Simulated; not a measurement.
# The stack of 1T-HfS2 under 1T-ZrS2, shifted by a third of the diagonal under a gate, part 3 of 3

How does the stack of 1T-HfS2 under 1T-ZrS2, shifted by a third of the diagonal take up charge from its gate?

Plane-wave DFT, LDA, built-in PAW.

So far. Step 8 (Gated layer, added electrons -11×10¹³ per cm²): Against the uncharged case this takes -8.83 V.

## (9) Gated layer, added electrons 2×10¹³ per cm²

File input.yaml:

```yaml
crystal:
  lattice:
    - [3.5845390416, 0.0, 0.0]
    - [-1.7922695208, 3.1043018709, 0.0]
    - [0.0, 0.0, 48.135280127]
  atoms:
    - { symbol: S, position: [0.6666666667, 0.3333333333, 0.4092632254] }
    - { symbol: Hf, position: [0.0, 0.0, 0.4389263322] }
    - { symbol: S, position: [0.3333333333, 0.6666666667, 0.468657063] }
    - { symbol: S, position: [0.0, 0.0, 0.5303930141] }
    - { symbol: Zr, position: [0.3333333333, 0.6666666667, 0.5606056313] }
    - { symbol: S, position: [0.6666666667, 0.3333333333, 0.5907367746] }
  periodic: [true, true, false]
  symmetry: { detect: true }
total_charge: -0.022255
kpoints:
  mp_grid: { grid: [36, 36, 1] }
  band_path:
    path: [[0, 0, 0], [0.5, 0, 0], [0.33333333, 0.33333333, 0], [0, 0, 0]]
    npoints: 16
hamiltonian:
  xc: lda
scf:
  occupations: { method: fermi_dirac, width: 0.05 }
  convergence: { dr2_threshold: 1.0e-10 }
output:
  forces: true
  eigenvalues: true
  dos: { projected: true, e_range: [-3, 3], de: 0.01 }
  write_potential: true
  write_density: true
  volumetric_format: npy
  elf: true
external_charges:
  - { charge: 0, barrier: 10, axis: 3, height: 31.935, sigma: 0.25 }
  - { charge: 0.022255, axis: 3, height: 33.435, sigma: 0.5 }
```

The run is started by

```bash
dft run input.yaml --threads 4 --pin off --max-ram 6144MiB --backend cpu --events-out ev --progress --plain --runs-dir out
```

Numbers of over 12 decimals in the logs are rounded to 6 here.

Log:

```text
[...]
Crystal: 6 atoms, lattice volume = 535.625 Å³
Basis set: ecut = 420 eV, 10271 PW (Γ)
Bands: 38, of which v1, the nominal top of the filled ones, is band 31 counted from 1 (30 counted from 0)
Symmetry: 6 space group operations
[...]
k-points: 127 of 1296 (time reversal used)
[...]
--- Band table (eV; the first three rows and the last of 127) ---
  k-point 0: bands = [... 27 lower, -5.7714, -5.7714, -5.6603, -5.6603, -4.1736, -4.1736, -3.7941, -3.7941, ... 3 higher]
  k-point 1: bands = [... 27 lower, -5.8399, -5.8029, -5.7321, -5.6899, -4.1562, -4.1371, -3.7799, -3.7580, ... 3 higher]
  k-point 2: bands = [... 27 lower, -6.0081, -5.9262, -5.8882, -5.7716, -4.1214, -4.0366, -3.7558, -3.6571, ... 3 higher]
  k-point 126: bands = [... 27 lower, -7.7719, -7.6478, -7.3172, -7.2245, -3.3410, -3.0570, -2.6388, -2.5856, ... 3 higher]
[key lines of the parts left out:]
SCF converged after 14 iterations
Free energy (F): -23041.884925 eV
Fermi energy:    -4.956682 eV
```

Elapsed: 2.3 min, on 4 threads of Arm Neoverse V2, shared host; peak memory 2 GiB; 9.3 min of CPU time.

The density of states has structure finer than the step of the table below, so its rows give means over 0.2 eV, whole bins alone (the curve runs from -3 to 1.99 eV). Peaks (eV: height): -2.94: 13.2, -2.80: 7.21, -2.70: 4.63, -2.59: 10.1, -1.93: 9.60, -1.42: 6.61, -1.00: 7.12.

The density of states by energy, zero at the Fermi level; means over each step:

energy (eV), density of states (states/eV a cell) and a bar:
```
     -2.8        4.8 #####################
     -2.6        4.6 ####################
     -2.4        4.0 #################
     -2.2        5.0 ######################
     -2.0        7.0 ##############################
     -1.8        6.6 ############################
     -1.6        4.0 #################
     -1.4        4.5 ###################
     -1.2        1.9 ########
     -1.0        2.2 #########
     -0.8        0.4 ##
     -0.6        0.0 
     -0.4        0.0 
     -0.2        0.0 
      0.0        0.3 #
      0.2        1.1 #####
      0.4        1.6 #######
      0.6        2.5 ###########
      0.8        3.4 ###############
      1.0        3.6 ###############
      1.2        3.9 #################
      1.4        3.3 ##############
      1.6        2.8 ############
      1.8        3.3 ##############
```

Against the uncharged case this takes +1.86 V.

## (10) Gated layer, added electrons 6×10¹³ per cm²

input.yaml: that of step 9 with these lines changed.

```diff
@@ -14,3 +14,3 @@
   symmetry: { detect: true }
-total_charge: -0.022255
+total_charge: -0.066765
 kpoints:
@@ -35,2 +35,2 @@
   - { charge: 0, barrier: 10, axis: 3, height: 31.935, sigma: 0.25 }
-  - { charge: 0.022255, axis: 3, height: 33.435, sigma: 0.5 }
+  - { charge: 0.066765, axis: 3, height: 33.435, sigma: 0.5 }
```

Log:

```text
[...]
Crystal: 6 atoms, lattice volume = 535.625 Å³
Basis set: ecut = 420 eV, 10271 PW (Γ)
Bands: 38, of which v1, the nominal top of the filled ones, is band 31 counted from 1 (30 counted from 0)
Symmetry: 6 space group operations
[...]
k-points: 127 of 1296 (time reversal used)
[...]
--- Band table (eV; the first three rows and the last of 127) ---
  k-point 0: bands = [... 27 lower, -4.3753, -4.3753, -4.1856, -4.1856, -2.7629, -2.7629, -2.3087, -2.3087, ... 3 higher]
  k-point 1: bands = [... 27 lower, -4.4430, -4.4064, -4.2580, -4.2153, -2.7461, -2.7268, -2.2946, -2.2726, ... 3 higher]
  k-point 2: bands = [... 27 lower, -4.6084, -4.4906, -4.4529, -4.2970, -2.7127, -2.6272, -2.2710, -2.1719, ... 3 higher]
  k-point 126: bands = [... 27 lower, -6.4484, -6.1624, -5.8571, -5.7991, -1.9316, -1.5786, -1.2447, -1.1803, ... 3 higher]
[key lines of the parts left out:]
SCF converged after 15 iterations
Free energy (F): -23042.013931 eV
Fermi energy:    -3.471837 eV
```

The job ended after 2.3 min (4 threads; peak memory 2 GiB).

Against the uncharged case this takes +4.83 V.

## (11) The series together

This step: plane-wave DFT, LDA, built-in PAW; charging by gates.

The potential behind each gate is read from every run and counted from the uncharged case.

Voltage on the gate against the layer's Fermi level, from the uncharged case. Table of gate voltage by added electrons:

| added electrons (10¹³ per cm²) | gate voltage (V) |
| --- | --- |
| -11.00 | -8.83 |
| -7.00 | -5.77 |
| -4.00 | -3.47 |
| -2.00 | -1.91 |
| -1.00 | -1.11 |
| 0.00 | 0 |
| 2.00 | 1.86 |
| 6.00 | 4.83 |

Charge step over voltage step between neighbouring densities. Total capacitance against added electrons:

| added electrons (10¹³ per cm²) | total capacitance (µF/cm²) |
| --- | --- |
| -9.00 | 2.10 |
| -5.50 | 2.08 |
| -3.00 | 2.06 |
| -1.50 | 2.01 |
| -0.50 | 1.44 |
| 1.00 | 1.73 |
| 4.00 | 2.16 |

Work function of the face away from the gate. The work function of the far face by added electrons:

| added electrons (1e13 /cm²) | work function of the far face (eV) |
| --- | --- |
| -11.00 | 6.37 |
| -7.00 | 6.40 |
| -4.00 | 6.40 |
| -2.00 | 6.38 |
| -1.00 | 6.36 |
| 0.00 | 6.04 |
| 2.00 | 5.72 |
| 6.00 | 5.73 |

By hand: 10¹³ electrons per cm² are 0.001 e/Å², which by Gauss's law end a field of 0.181 V/Å. At 11×10¹³ holes per cm² the field towards a gate is 1.990 V/Å, which over the 5 Å from the outer atoms would drop 9.95 V; the run needs 8.83 V.

## (12) A changed input: scf.occupations.width = 0.025

This step: plane-wave DFT, LDA, built-in PAW.

A run with a changed input: it repeats the earlier run at -1 × 10¹³ added electrons per cm² with scf.occupations.width from 0.05 to 0.025.

input.yaml, the sections that differ from step 10:

```yaml
total_charge: 0.011127
kpoints:
  mp_grid: { grid: [36, 36, 1] }
scf:
  occupations: { method: fermi_dirac, width: 0.025 }
  convergence: { dr2_threshold: 1.0e-10 }
output:
  forces: true
  eigenvalues: true
  write_potential: true
  write_density: true
  volumetric_format: npy
external_charges:
  - { charge: 0, barrier: 10, axis: 3, height: 31.935, sigma: 0.25 }
  - { charge: -0.011127, axis: 3, height: 33.435, sigma: 0.5 }
# crystal, hamiltonian: as in step 10
```

Log:

```text
[...]
Crystal: 6 atoms, lattice volume = 535.625 Å³
Basis set: ecut = 420 eV, 10271 PW (Γ)
Bands: 38, of which v1, the nominal top of the filled ones, is band 31 counted from 1 (30 counted from 0)
Symmetry: 6 space group operations
[...]
k-points: 127 of 1296 (time reversal used)
[...]
SCF iter   1: F=—  HF=-23043.377522 eV  |F-HF|=—  |Δ(HF+E_count)|=         —  Δρ=2.47e-2  dr2=4.96e0  ethr=3.10e-3  ⟨swp⟩=16.3  Hψ=37639  notcnv=0
[...]
SCF iter  17: F=-23041.697749 eV  HF=-23041.697749 eV  |F-HF|=1.42e-10  |Δ(HF+E_count)|=  4.00e-11  Δρ=8.15e-8  dr2=5.57e-11  ethr=1.00e-12  ⟨swp⟩=24.9  Hψ=44391  notcnv=0
SCF 1 converged in 17 iterations: F = -23041.697749 eV  dr2 = 5.57e-11
[...]
SCF converged after 17 iterations
Free energy (F): -23041.697749 eV
[...]
Internal energy: -23041.697251 eV  (E = F + TS)
E sigma→0 (E₀):  -23041.697500 eV
Entropy (-TS):   -0.000497 eV (-0.083 meV/atom)
Fermi energy:    -6.798171 eV
[...]
--- Forces (eV/Å), atoms and charges each counted from 1 ---
  atom   1  S      0.00000000     0.00000000    -0.00697645
  atom   2  Hf     0.00000000    -0.00000000     0.00934980
  atom   3  S     -0.00000000    -0.00000000    -0.00225502
  atom   4  S     -0.00000000     0.00000000    -0.02544000
  atom   5  Zr     0.00000000     0.00000000     0.04375675
  atom   6  S      0.00000000    -0.00000000    -0.02099938
  external charge   1     0.00000000     0.00000000     0.00325874
  external charge   2     0.00000000     0.00000000    -0.00100681
  max |Σ_I F_I| component, the external charges' with the atoms': 3.12e-4 eV/Å
--- Band table (eV; the first three rows and the last of 127) ---
  k-point 0: bands = [... 27 lower, -6.8599, -6.8599, -6.7637, -6.7637, -5.2158, -5.2158, -4.9543, -4.9543, ... 3 higher]
  k-point 1: bands = [... 27 lower, -6.9305, -6.8907, -6.8331, -6.7942, -5.1982, -5.1792, -4.9399, -4.9180, ... 3 higher]
  k-point 2: bands = [... 27 lower, -7.1010, -7.0207, -6.9750, -6.8772, -5.1629, -5.0785, -4.9153, -4.8170, ... 3 higher]
  k-point 126: bands = [... 27 lower, -8.8127, -8.7495, -8.4341, -8.2958, -4.3825, -4.2100, -3.6750, -3.6281, ... 3 higher]
```

The job ended after 2.1 min (4 threads; peak memory 2 GiB).

Numbers from this step:

```
energy at zero smearing                                                             : -23041.6975 eV
potential beyond the upper barrier and gate, less the barrier, from the Fermi level : 7.194 eV
```

| quantity | this run | earlier run | difference |
| --- | --- | --- | --- |
| potential beyond the upper barrier and gate, less the barrier, from the Fermi level (eV) | 7.194 | 7.156 | 0.038 |

It moves by +0.0379 eV.

## (13) Varying the input

An input spoilt on purpose, to show how the run answers: it repeats the earlier run at -1 × 10¹³ added electrons per cm² with crystal.atoms[0].spin to 2.0, and scf.max_iter set to 100.

input.yaml: that of step 12 with these lines changed.

```diff
@@ -6,3 +6,3 @@
   atoms:
-    - { symbol: S, position: [0.6666666667, 0.3333333333, 0.4092632254] }
+    - { symbol: S, position: [0.6666666667, 0.3333333333, 0.4092632254], spin: 2.0 }
     - { symbol: Hf, position: [0.0, 0.0, 0.4389263322] }
@@ -20,4 +20,5 @@
 scf:
-  occupations: { method: fermi_dirac, width: 0.025 }
+  occupations: { method: fermi_dirac, width: 0.05 }
   convergence: { dr2_threshold: 1.0e-10 }
+  max_iter: 100
 output:
```

Log:

```text
Error: inconsistent input (magnetization.spin_polarized): false but per-atom `spin:`, `per_species`, `initial_magnetization`, `magnetic_field`, or `spin_locking` is set
```

It took 0.01 s on 4 threads; peak memory 0.06 GiB.

The program refused the input before any cycle.

The program's message: “Error: inconsistent input (magnetization.spin_polarized): false but per-atom `spin:`, `per_species`, `initial_magnetization`, `magnetic_field`, or `spin_locking` is set”

The fault put into the input: a moment without spin polarisation.

## (14) Outcome

| Quantity | Value |
| --- | --- |
| gap with uncharged gates | 0.765 eV |
| gate voltage at 11×10¹³ holes per cm² | -8.83 V |
| gate voltage at 6×10¹³ electrons per cm² | +4.83 V |
| total capacitance near 9×10¹³ holes per cm² | 2.10 µF/cm² |

**Reading.** Putting 11×10¹³ holes per cm² on the layer takes -8.83 V on the gate; how far the Fermi level moves against the bands is taken for single layers without spin and with an even electron count alone. Between the first holes and the first electrons the voltage runs over 2.97 V: the drop across the plates for that charge, plus the way of the Fermi level through the region of the 0.77 eV gap. The zero of the voltage lies where the smearing puts the uncharged Fermi level. Plates 5 Å apart would give 1.77 µF/cm² in vacuum; the computed total runs from 1.4 to 2.16 µF/cm². A value over that of the plates means that the screening charge has its centre outside the outer atoms; a low density of states works the other way. Few carriers sample few k-points, so the slopes at the lowest densities depend on the mesh and on the temperature. The gates are charged sheets behind model barriers, not atoms. Spin-orbit coupling is left out, which matters for the bands of elements this heavy.

[Logs are printed without paths, hosts, clocks, repeated set-up lines and the standing remarks that a program may print on its own settings, such as how far it seeks lower states.]

[Hosts, paths, dates, database ids (printed as entryN), source tags and the programs' standing remarks are cut or masked in the printed files.]

[Maps of the electrostatic potential energy from the program leave out the sawtooth potential of an applied field or a dipole correction, so their vacuum need not be flat; planar profiles and work functions include it.]
